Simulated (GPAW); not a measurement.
# ZrSi2P4 monolayer: work function by functional and basis

How far do functional and basis move the work function of ZrSi2P4 monolayer?

Main program and level: GPAW 26.7.0; GPAW, PAW setups; layer in a repeated cell with vacuum, relaxation of atoms and in-plane cell, in the first sound run; inputs show where later runs differ.

Report form: the programs' logs are mostly left out.

### Step 1. The starting structure

The cell holds 7 atoms: 4 P, 2 Si and 1 Zr. Cell: a = 3.480 Å, b = 3.480 Å, c = 26.887 Å, α = 90.0°, β = 90.0°, γ = 120.0°. Vacuum lies along c.

### Step 2. Relaxation

The atoms are relaxed first, since the surface dipole, and with it the work function, follows the positions of the outer layers.

Contents of run.py:

```python
import json
import numpy as np
from ase import Atoms
from ase.filters import FrechetCellFilter
from ase.optimize import BFGS
from gpaw import GPAW, PW

slab = Atoms(
    ['P', 'Si', 'P', 'Zr', 'P', 'Si', 'P'],
    positions=[
        [0.00000, 0.00000, 9.00000],
        [-0.00000, 2.00918, 9.64444],
        [-0.00000, 2.00918, 11.75444],
        [0.00000, 0.00000, 13.44376],
        [-0.00000, 2.00918, 15.13309],
        [-0.00000, 2.00918, 17.24309],
        [0.00000, 0.00000, 17.88753]],
    cell=[[3.48, 0.0, 0.0], [-1.74, 3.01377, 0.0], [0.0, 0.0, 26.8875]],
    pbc=[True, True, True])

slab.calc = GPAW(mode=PW(600), xc='PBE', kpts={'size': (9, 9, 1), 'gamma': True},
                 occupations={'name': 'fermi-dirac', 'width': 0.05}, nbands='200%',
                 convergence={'density': 1e-05}, maxiter=200,
                 symmetry={'tolerance': 1e-3}, txt='slab.txt')
result = {}
# The in-plane cell is free; stress needs a cell that repeats along all three vectors
path = []
opt = BFGS(FrechetCellFilter(slab, mask=[1, 1, 0, 0, 0, 1]), maxstep=0.2)
opt.attach(lambda: path.append((slab.get_potential_energy(), slab.positions.tolist(), slab.get_forces().tolist())))
result['relaxed'] = bool(opt.run(fmax=0.02, steps=45))
result['path'] = path
result['cell'] = slab.cell.tolist()
print('in-plane lattice', slab.cell.cellpar().round(4)[[0, 1, 5]])
energy = slab.get_potential_energy()
fermi = slab.calc.get_fermi_level()
v = slab.calc.get_electrostatic_potential().mean((0, 1)) - fermi
n = slab.calc.get_pseudo_density().mean((0, 1))
L = slab.cell[2, 2]
z = np.arange(len(v)) * L / len(v)
low, high = slab.positions[:, 2].min(), slab.positions[:, 2].max()
below, above = np.interp([low - 6.8, high + 6.8], z, v)
slopes = [np.interp(x, z, np.gradient(v, z)) for x in (low - 6.8, high + 6.8)]
eps = np.array([[slab.calc.get_eigenvalues(k, s) for k in range(len(slab.calc.get_ibz_k_points()))]
                for s in range(slab.calc.get_number_of_spins())]) - fermi
top, bottom = eps[eps < 0].max(), eps[eps > 0].min()
dipole = slab.get_dipole_moment()[2]
print(f'energy {energy:.4f} eV, Fermi level {fermi:.4f} eV, dipole {dipole:.5f} e A')
print(f'potential 6.8 A off the faces, from the Fermi level: lower {below:.4f} eV, upper {above:.4f} eV')
print(f'slope of the potential there: lower {slopes[0]:.5f}, upper {slopes[1]:.5f} eV/A')
print(f'nearest levels on the mesh: {top:.4f} and {bottom:.4f} eV')
print('magnetic moment', round(slab.get_magnetic_moment(), 3))
result.update(energy=energy, fermi=fermi, dipole=dipole, below=below, above=above, slopes=slopes, edges=[top, bottom],
              z=z.tolist(), v=v.tolist(), n=n.tolist(), positions=slab.positions.tolist(),
              forces=slab.get_forces(apply_constraint=False).tolist(), moments=slab.get_magnetic_moments().tolist())
json.dump(result, open('result.json', 'w'))
```

Run with:

```console
$ OMP_NUM_THREADS=1 OPENBLAS_NUM_THREADS=1 python run.py
```

Elapsed: 17 min, on 1 thread of Arm Neoverse V1, shared host; peak memory 0.52 GiB.

This step gave:

| Quantity | Value |
| --- | --- |
| dipole along the normal | 5.32e-4 e·Å |
| levels nearest the Fermi level on the mesh | -0.02301, 0.04245 eV from the Fermi level |

The electrostatic potential energy of an electron (without an applied field's), less the Fermi level, planar mean oscillates, so the rows of the table below give means over windows of 1.68 Å about each position, cut where the curve ends. Its maxima inside the range that stand out by 2 % of the span (Å: eV): 9.2: -10.7, 10.8: 2.26, 12.5: -4.60, 14.4: -4.60, 16.0: 2.26, 17.6: -10.7. Its minima: 8.7: -13.2, 9.6: -11.7, 11.9: -10.9, 13.4: -17.3, 15.0: -10.9, 17.3: -11.7, 18.1: -13.5.

Electrostatic potential energy of an electron (without an applied field's), less the Fermi level, planar mean against z; means over each step:

```
z (Å)  electrostatic potential energy of an electron (without an applied field's), less the Fermi level, planar mean (eV)
 0.84                                                                                                                5.58
 2.52                                                                                                                5.58
 4.20                                                                                                                5.58
 5.88                                                                                                                5.55
 7.56                                                                                                                2.04
 9.24                                                                                                               -10.9
10.92                                                                                                               -1.25
12.60                                                                                                               -9.40
14.28                                                                                                               -9.43
15.96                                                                                                               -1.24
17.64                                                                                                               -10.9
19.32                                                                                                                1.97
21.00                                                                                                                5.55
22.68                                                                                                                5.58
24.36                                                                                                                5.58
26.04                                                                                                                5.58
```

Pseudo valence density, planar mean against z:

```
z (Å)  pseudo valence density, planar mean (e/Å³)
  5.0                                      4.9e-5
  5.5                                      2.1e-4
  6.0                                      9.0e-4
  6.5                                     0.00386
  7.0                                      0.0164
  7.5                                      0.0655
  8.0                                       0.192
  8.5                                       0.270
  9.0                                       0.378
  9.5                                       0.292
 10.0                                       0.185
 10.5                                       0.144
 11.0                                       0.166
 11.5                                       0.243
 12.0                                       0.280
 12.5                                       0.349
 13.0                                       0.540
 13.5                                       0.906
 14.0                                       0.451
 14.5                                       0.342
 15.0                                       0.260
 15.5                                       0.230
 16.0                                       0.153
 16.5                                       0.150
 17.0                                       0.197
 17.5                                       0.333
 18.0                                       0.354
 18.5                                       0.265
 19.0                                       0.158
 19.5                                      0.0478
 20.0                                      0.0116
 20.5                                     0.00272
 21.0                                      6.4e-4
 21.5                                      1.5e-4
 22.0                                      3.5e-5
```

The relaxation lowered the energy of the cell by 2.14 eV (energies extrapolated to zero smearing; the optimiser's log prints free energies). The largest force left on a free atom is 0.0097 eV/Å.

### Step 3. The slab's potential

With the geometry fixed, the planar mean of the potential gives the vacuum level on each side.

This step: GPAW, PAW setups; slab in vacuum (GPAW 26.7.0).

The cell differs from the one that the last finished run ended in (c 26.887 → 27.556 Å).

Edit run.py of step 2 so:

```diff
@@ -3,4 +3,2 @@
 from ase import Atoms
-from ase.filters import FrechetCellFilter
-from ase.optimize import BFGS
 from gpaw import GPAW, PW
@@ -10,25 +8,18 @@
     positions=[
-        [0.00000, 0.00000, 9.00000],
-        [-0.00000, 2.00918, 9.64444],
-        [-0.00000, 2.00918, 11.75444],
-        [0.00000, 0.00000, 13.44376],
-        [-0.00000, 2.00918, 15.13309],
-        [-0.00000, 2.00918, 17.24309],
-        [0.00000, 0.00000, 17.88753]],
-    cell=[[3.48, 0.0, 0.0], [-1.74, 3.01377, 0.0], [0.0, 0.0, 26.8875]],
-    pbc=[True, True, True])
+        [-0.00000, 0.00000, 9.00000],
+        [-0.00000, 2.09945, 9.97579],
+        [-0.00000, 2.09945, 12.22800],
+        [0.00000, 0.00000, 13.77789],
+        [-0.00000, 2.09945, 15.32779],
+        [-0.00000, 2.09945, 17.57999],
+        [0.00000, -0.00000, 18.55579]],
+    cell=[[3.63636, -0.0, 0.0], [-1.81818, 3.14918, 0.0], [0.0, 0.0, 27.5558]],
+    pbc=[True, True, False])
 
-slab.calc = GPAW(mode=PW(600), xc='PBE', kpts={'size': (9, 9, 1), 'gamma': True},
+slab.calc = GPAW(mode=PW(400), xc='PBE', kpts={'size': (9, 9, 1), 'gamma': True},
                  occupations={'name': 'fermi-dirac', 'width': 0.05}, nbands='200%',
                  convergence={'density': 1e-05}, maxiter=200,
+                 poissonsolver={'dipolelayer': 'xy'},
                  symmetry={'tolerance': 1e-3}, txt='slab.txt')
 result = {}
-# The in-plane cell is free; stress needs a cell that repeats along all three vectors
-path = []
-opt = BFGS(FrechetCellFilter(slab, mask=[1, 1, 0, 0, 0, 1]), maxstep=0.2)
-opt.attach(lambda: path.append((slab.get_potential_energy(), slab.positions.tolist(), slab.get_forces().tolist())))
-result['relaxed'] = bool(opt.run(fmax=0.02, steps=45))
-result['path'] = path
-result['cell'] = slab.cell.tolist()
-print('in-plane lattice', slab.cell.cellpar().round(4)[[0, 1, 5]])
 energy = slab.get_potential_energy()
```

Wall time 77 s (1 thread); peak memory 0.26 GiB.

Numbers from this step:

```yaml
dipole_along_the_normal: -2.63e-4 e·Å
levels_nearest_the_fermi_level_on_the_mesh: -0.02363, 0.04244 eV from the Fermi level
upper_work_function: 5.585 eV
lower_work_function: 5.580 eV
```

The electrostatic potential energy of an electron (without an applied field's), less the Fermi level, planar mean oscillates, so the rows of the table below give means over windows of 1.72 Å about each position, cut where the curve ends. Its maxima inside the range that stand out by 2 % of the span (Å: eV): 9.6: -10.7, 11.2: 2.25, 12.9: -4.60, 14.6: -4.60, 16.4: 2.25, 18.0: -10.7. Its minima: 9.0: -13.5, 9.9: -11.7, 12.3: -10.9, 13.8: -17.3, 15.3: -10.9, 17.7: -11.7, 18.5: -13.5.

Electrostatic potential energy of an electron (without an applied field's), less the Fermi level, planar mean against z; means over each step:

```
z (Å)  electrostatic potential energy of an electron (without an applied field's), less the Fermi level, planar mean (eV)
 0.86                                                                                                                5.58
 2.58                                                                                                                5.58
 4.30                                                                                                                5.58
 6.02                                                                                                                5.56
 7.74                                                                                                                3.08
 9.46                                                                                                               -10.9
11.18                                                                                                               -1.23
12.90                                                                                                               -9.31
14.62                                                                                                               -9.48
16.34                                                                                                               -1.29
18.06                                                                                                               -10.9
19.78                                                                                                                2.84
21.50                                                                                                                5.56
23.22                                                                                                                5.58
24.94                                                                                                                5.58
26.66                                                                                                                5.58
```

The pseudo valence density, planar mean by z:

z (Å), pseudo valence density, planar mean (e/Å³) and a bar:
```
        5      0.000 
        6      0.000 
        7      0.006 
        8      0.099 ####
        9      0.292 ###########
       10      0.240 #########
       11      0.141 #####
       12      0.249 ##########
       13      0.370 ##############
       14      0.785 ##############################
       15      0.325 ############
       16      0.202 ########
       17      0.164 ######
       18      0.375 ##############
       19      0.246 #########
       20      0.031 #
       21      0.002 
       22      0.000 
       23      0.000
```

The potential is flat to 4.0e-5 eV/Å where it is read, so the vacuum is wide enough.

### Step 4. Self-consistent run: xc = "vdW-DF2"

The same geometry under vdW-DF2, to see how far the functional moves the levels against the vacuum (the van der Waals functionals take revPBE setups).

Edit run.py of step 3 so:

```diff
@@ -18,3 +18,3 @@
 
-slab.calc = GPAW(mode=PW(400), xc='PBE', kpts={'size': (9, 9, 1), 'gamma': True},
+slab.calc = GPAW(mode=PW(400), xc='vdW-DF2', kpts={'size': (9, 9, 1), 'gamma': True},
                  occupations={'name': 'fermi-dirac', 'width': 0.05}, nbands='200%',
```

Run time: 87 s. Hardware: 1 thread; peak memory 0.47 GiB.

Numbers from this step:

| Property | Result |
| --- | --- |
| dipole along the normal | -2.64e-4 e·Å |
| levels nearest the Fermi level on the mesh | -0.1430, 0.1349 eV from the Fermi level |
| upper work function | 5.895 eV |
| lower work function | 5.891 eV |

The electrostatic potential energy of an electron (without an applied field's), less the Fermi level, planar mean oscillates, so the rows of the table below give means over windows of 1.72 Å about each position, cut where the curve ends. Its maxima inside the range that stand out by 2 % of the span (Å: eV): 9.6: -10.6, 11.2: 2.05, 12.9: -4.72, 14.6: -4.72, 16.4: 2.05, 18.0: -10.6. Its minima: 9.0: -13.4, 9.9: -11.7, 12.3: -10.9, 13.8: -17.7, 15.3: -10.9, 17.7: -11.7, 18.5: -13.4.

Table of electrostatic potential energy of an electron (without an applied field's), less the Fermi level, planar mean by z; means over each step:

z (Å), electrostatic potential energy of an electron (without an applied field's), less the Fermi level, planar mean (eV) and a bar from the least value:
```
     0.86        5.9 ##############################
     2.58        5.9 ##############################
     4.30        5.9 ##############################
     6.02        5.9 ##############################
     7.74        3.3 #########################
     9.46      -10.8 
    11.18       -1.4 #################
    12.90       -9.5 ##
    14.62       -9.6 ##
    16.34       -1.4 #################
    18.06      -10.8 
    19.78        3.0 #########################
    21.50        5.9 ##############################
    23.22        5.9 ##############################
    24.94        5.9 ##############################
    26.66        5.9 ##############################
```

The pseudo valence density, planar mean by z:

```
z (Å)  pseudo valence density, planar mean (e/Å³)
    5                                      2.6e-5
    6                                      4.4e-4
    7                                     0.00718
    8                                      0.0984
    9                                       0.290
   10                                       0.241
   11                                       0.138
   12                                       0.250
   13                                       0.371
   14                                       0.780
   15                                       0.328
   16                                       0.202
   17                                       0.162
   18                                       0.379
   19                                       0.244
   20                                      0.0316
   21                                     0.00212
   22                                      1.2e-4
   23                                      7.7e-6
```

Force by atom:

```
atom  x (eV/Å)  y (eV/Å)  z (eV/Å)   size
  P1     0.000     0.000    -0.239  0.239
 Si2     0.000     0.000    -0.070  0.070
  P3     0.000     0.000    -0.208  0.208
 Zr4     0.000     0.000     0.000  0.000
  P5     0.000     0.000     0.208  0.208
 Si6     0.000     0.000     0.070  0.070
  P7     0.000     0.000     0.239  0.239
```

The upper face's work function is 5.895 eV, against 5.585 eV in the first plane-wave PBE run at this geometry.

### Step 5. Self-consistent run: xc = "revPBE"

The same geometry under revPBE, to see how far the functional moves the levels against the vacuum.

Edit run.py of step 4 so:

```diff
@@ -18,3 +18,3 @@
 
-slab.calc = GPAW(mode=PW(400), xc='vdW-DF2', kpts={'size': (9, 9, 1), 'gamma': True},
+slab.calc = GPAW(mode=PW(400), xc='revPBE', kpts={'size': (9, 9, 1), 'gamma': True},
                  occupations={'name': 'fermi-dirac', 'width': 0.05}, nbands='200%',
```

Elapsed: 78 s, on 1 thread; peak memory 0.26 GiB.

This step gave:

```
dipole along the normal                    : -2.63e-4 e·Å
levels nearest the Fermi level on the mesh : -0.03880, 0.05861 eV from the Fermi level
upper work function                        : 5.499 eV
lower work function                        : 5.495 eV
```

The electrostatic potential energy of an electron (without an applied field's), less the Fermi level, planar mean oscillates, so the rows of the table below give means over windows of 1.72 Å about each position, cut where the curve ends. Its maxima inside the range that stand out by 2 % of the span (Å: eV): 9.6: -10.8, 11.2: 2.18, 12.9: -4.67, 14.6: -4.67, 16.4: 2.18, 18.0: -10.8. Its minima: 9.0: -13.5, 9.9: -11.8, 12.3: -10.9, 13.8: -17.4, 15.3: -10.9, 17.7: -11.8, 18.5: -13.5.

Table of electrostatic potential energy of an electron (without an applied field's), less the Fermi level, planar mean by z; means over each step:

z (Å), electrostatic potential energy of an electron (without an applied field's), less the Fermi level, planar mean (eV) and a bar from the least value:
```
     0.86        5.5 ##############################
     2.58        5.5 ##############################
     4.30        5.5 ##############################
     6.02        5.5 ##############################
     7.74        3.0 #########################
     9.46      -10.9 
    11.18       -1.3 ##################
    12.90       -9.4 ###
    14.62       -9.5 ###
    16.34       -1.4 #################
    18.06      -10.9 
    19.78        2.8 #########################
    21.50        5.5 ##############################
    23.22        5.5 ##############################
    24.94        5.5 ##############################
    26.66        5.5 ##############################
```

The upper face's work function is 5.499 eV, against 5.585 eV in the first plane-wave PBE run at this geometry.

### Step 6. Self-consistent run: xc = "LDA"

The same geometry under LDA, to see how far the functional moves the levels against the vacuum.

Edit run.py of step 5 so:

```diff
@@ -18,3 +18,3 @@
 
-slab.calc = GPAW(mode=PW(400), xc='revPBE', kpts={'size': (9, 9, 1), 'gamma': True},
+slab.calc = GPAW(mode=PW(400), xc='LDA', kpts={'size': (9, 9, 1), 'gamma': True},
                  occupations={'name': 'fermi-dirac', 'width': 0.05}, nbands='200%',
```

Run time: 75 s. Hardware: 1 thread; peak memory 0.26 GiB.

This step gave:

* dipole along the normal: -2.64e-4 e·Å
* levels nearest the Fermi level on the mesh: -0.003361, 0.01335 eV from the Fermi level
* upper work function: 5.792 eV
* lower work function: 5.788 eV

The upper face's work function is 5.792 eV, against 5.585 eV in the first plane-wave PBE run at this geometry.

[end of part 1 of 2]

[Logs are printed without paths, hosts, clocks, repeated set-up lines and the standing remarks that a program may print on its own settings, such as how far it seeks lower states.]

[Hosts, paths, dates, database ids (printed as entryN), source tags and the programs' standing remarks are cut or masked in the printed files.]
